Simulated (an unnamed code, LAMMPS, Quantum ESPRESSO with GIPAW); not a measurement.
# P6Al4Li2O22: from melt to NMR spectrum, part 2 of 2

LAMMPS, the unnamed code and Quantum ESPRESSO with GIPAW; PBEsol.

So far. Step 3 (Electric field gradients): Electrostatic potential energy in the ac plane at fractional y = 0.932, with atoms of P and Al and O within 0.2 Å of it. With pseudopotentials it is smooth inside the atoms' cores, unlike the true potential.

## 6. Sites, surroundings and shifts

A spectrum shows classes of sites and no single atoms, so each atom is labelled by its neighbours.

The shieldings hold no macroscopic shape term. Neighbours count within bond cut-offs, each next neighbour once, also across a shared edge; Qn counts bridges to any network cation, and angles are those at anions between two network cations; modifiers count anions within a fixed reach (Li 2.6, Na and Ca 3.0, Sr 3.2, Ba 3.4, K 3.45 Å to O), and bonds to H stay out of an anion's mean; (×n) marks like atoms. Qn is a tetrahedron with n bridging anions; a number in brackets is a coordination number. C_Q is for 27Al, 7Li and 17O.

```
atom      surroundings                                                  further  mean bond (Å)  bridge angle (°)  σ_iso (ppm)  span (ppm)  C_Q (MHz)   η_Q
  P1                Q3                  next 3 Al, 1 P (an anion bridges three)          1.552               144        310.2       200.7          -     -
  P2                Q3                                           next 1 Al, 2 P          1.553               134        311.2       227.8          -     -
  P3                Q4                                           next 3 Al, 1 P          1.536               141        315.3       123.0          -     -
  P4                Q3                                                next 3 Al          1.542               141        300.3       164.8          -     -
  P5                Q4                                           next 3 Al, 1 P          1.543               144        314.0       133.5          -     -
  P6                Q3                                           next 2 Al, 1 P          1.541               149        315.7       194.7          -     -
 Al7             Al[4]                  next 2 Al, 3 P (an anion bridges three)          1.770               142        503.2        38.8       4.50  0.76
 Al8             Al[4]                                                 next 4 P          1.751               133        501.2        40.9       5.02  0.91
 Al9             Al[5]  next 2 Al, 4 P (an anion bridges three) (a shared edge)          1.867               154        529.7        93.5       9.31  0.65
Al10             Al[5]  next 2 Al, 4 P (an anion bridges three) (a shared edge)          1.866               143        531.7        41.2       6.11  0.45
Li11             Li[4]                                                        -          2.013                 -        80.66        12.1     -0.232  0.70
Li12             Li[5]                                                        -          2.084                 -        81.00         4.9      0.125  0.73
 O13  non-bridging P-O                                                near 1 Li          1.485                 -        139.6        80.6      -5.32  0.23
 O14    bridging P-O-P                                                        -          1.602               142        118.1       102.8      -8.94  0.32
 O15   bridging Al-O-P                                                near 1 Li          1.662               122        162.8        84.1      -5.79  0.55
 O16   bridging Al-O-P                                                near 1 Li          1.698               158        162.8        86.2      -6.93  0.23
 O17    O on 3 (AlAlP)                                                        -          1.901                 -        140.5       114.1      -6.85  0.69
 O18   bridging Al-O-P                                                near 1 Li          1.647               132        164.6        82.2      -6.43  0.36
 O19   bridging Al-O-P                                                        -          1.647               128        165.1        77.9      -6.28  0.24
 O20   bridging Al-O-P                                                        -          1.644               152        172.4        87.1      -6.86  0.16
 O21   bridging Al-O-P                                                near 1 Li          1.700               128        158.8        87.4      -6.76  0.27
 O22   bridging Al-O-P                                                        -          1.631               141        167.0        76.1      -6.50  0.17
 O23  non-bridging P-O                                                near 1 Li          1.486                 -        145.3        89.7      -5.20  0.24
 O24   bridging Al-O-P                                                        -          1.656               136        168.5        98.7      -7.05  0.21
 O25   bridging Al-O-P                                                        -          1.650               152        166.8       104.9      -6.93  0.14
 O26   bridging Al-O-P                                                        -          1.665               148        149.8        90.5      -6.76  0.05
 O27  non-bridging P-O                                                near 1 Li          1.483                 -        151.5        71.5      -5.10  0.20
 O28   bridging Al-O-P                                                        -          1.652               137        172.4        90.2      -6.67  0.21
 O29    bridging P-O-P                                                        -          1.591               153        133.7       114.8      -9.55  0.18
 O30    bridging P-O-P                                                        -          1.607               131        107.6        75.6      -8.71  0.45
 O31   bridging Al-O-P                                                        -          1.644               163        168.7        95.9      -7.36  0.15
 O32   O on 3 (AlAlAl)                                                near 1 Li          1.846                 -        200.4        35.2       3.13  0.68
 O33   bridging Al-O-P                                                        -          1.631               149        171.3        79.4      -6.84  0.32
 O34  non-bridging P-O                                                near 1 Li          1.474                 -        145.4        78.0      -4.99  0.14
```

Gathered by surroundings (P_Q = |C_Q| (1 + η²/3)^½):

```csv
nucleus,surroundings,atoms,scale,mean (ppm),range (ppm),mean P_Q (MHz)
31P,Q3,4,σ_iso,309.3,300.3 to 315.7,-
31P,Q4,2,σ_iso,314.6,314.0 to 315.3,-
27Al,Al[4],2,σ_iso,502.2,501.2 to 503.2,5.30
27Al,Al[5],2,σ_iso,530.7,529.7 to 531.7,8.13
7Li,Li[4],1,σ_iso,80.66,-,0.251
7Li,Li[5],1,σ_iso,81.00,-,0.136
17O,bridging P-O-P,3,σ_iso,119.8,107.6 to 133.7,9.23
17O,O on 3 (AlAlP),1,σ_iso,140.5,-,7.37
17O,non-bridging P-O,4,σ_iso,145.5,139.6 to 151.5,5.19
17O,bridging Al-O-P,13,σ_iso,165.5,149.8 to 172.4,6.78
17O,O on 3 (AlAlAl),1,σ_iso,200.4,-,3.37
```

## 7. Results

- non-bridging anions per network cation: 0.40
- 31P in Q3: 4 atoms, mean σ_iso 309.3 ppm
- 31P in Q4: 2 atoms, mean σ_iso 314.6 ppm
- 27Al, Al with 4 neighbours: 2 atoms, mean σ_iso 502.2 ppm, mean P_Q 5.30 MHz
- 27Al, Al with 5 neighbours: 2 atoms, mean σ_iso 530.7 ppm, mean P_Q 8.13 MHz
- 7Li, Li with 4 neighbours: 1 atom, mean σ_iso 80.66 ppm, mean P_Q 0.25 MHz
- 7Li, Li with 5 neighbours: 1 atom, mean σ_iso 81.00 ppm, mean P_Q 0.14 MHz
- 17O, bridging P-O-P: 3 atoms, mean σ_iso 119.8 ppm, mean P_Q 9.23 MHz
- 17O, O on 3 (AlAlP): 1 atom, mean σ_iso 140.5 ppm, mean P_Q 7.37 MHz
- 17O, non-bridging P-O: 4 atoms, mean σ_iso 145.5 ppm, mean P_Q 5.19 MHz
- 17O, bridging Al-O-P: 13 atoms, mean σ_iso 165.5 ppm, mean P_Q 6.78 MHz
- 17O, O on 3 (AlAlAl): 1 atom, mean σ_iso 200.4 ppm, mean P_Q 3.37 MHz

**Reading.** The 34 atoms fall into 11 classes of surroundings; 31P covers σ_iso 300.3 to 315.7 ppm over Q3 and Q4. The mean 31P shift (read from the shieldings) falls with the number of bridging anions, by 5 ppm per bridge from Q3 to Q4, the order on which Qn assignments rest, though the sites also differ in their next neighbours, which move the shift too. Higher coordination shields Al: the mean shift (read from the shieldings) drops by 29 ppm for each further neighbour. Non-bridging oxygens have smaller couplings than bridging ones (mean P_Q 5.2 against 7.2 MHz), as their bonds to the modifiers are more ionic. The cell shrank by 6.4 % in volume. A cell this small, quenched at 50 K/ps, samples local units but gives no reliable shares of them. Strain and the lack of motion tend to raise the couplings of tetrahedral and modifier sites above measured ones. In tests on four oxide crystals this set-up gave field gradients 4 to 9 % above those of a second PAW code at oxygen, and 6 % below at Al in corundum. The k mesh (2×2×2, shifted) is coarse and was not converged for this cell.

Measured cost of this study's runs, whether or not they are used above (LiAl2P3O11, 34 atoms), on shared hosts:

| program | run | level | k-mesh | cutoff | hardware | wall time |
| --- | --- | --- | --- | --- | --- | --- |
| unnamed code | cell relaxation | PBEsol | 2×2×2 | 420 eV | 4 threads of Arm Neoverse V1 | 5.1 min |
| unnamed code | SCF and fields at the nuclei | PBEsol | 2×2×2 | 420 eV | 4 threads of Arm Neoverse V1 | 14 s |

Each time is that of one step. Some steps read the files of earlier runs, which need not all be listed here.

[Logs are printed without paths, hosts, clocks, repeated set-up lines and the standing remarks that a program may print on its own settings, such as how far it seeks lower states.]

[Hosts, paths, dates, database ids (printed as entryN), source tags and the programs' standing remarks are cut or masked in the printed files.]

[Where a shifted k mesh is named, it is that of the shielding runs; field gradients and relaxations by the unnamed code can have run on the unshifted mesh.]

[This study's Quantum ESPRESSO runs used a patched development version (8.0dev).]
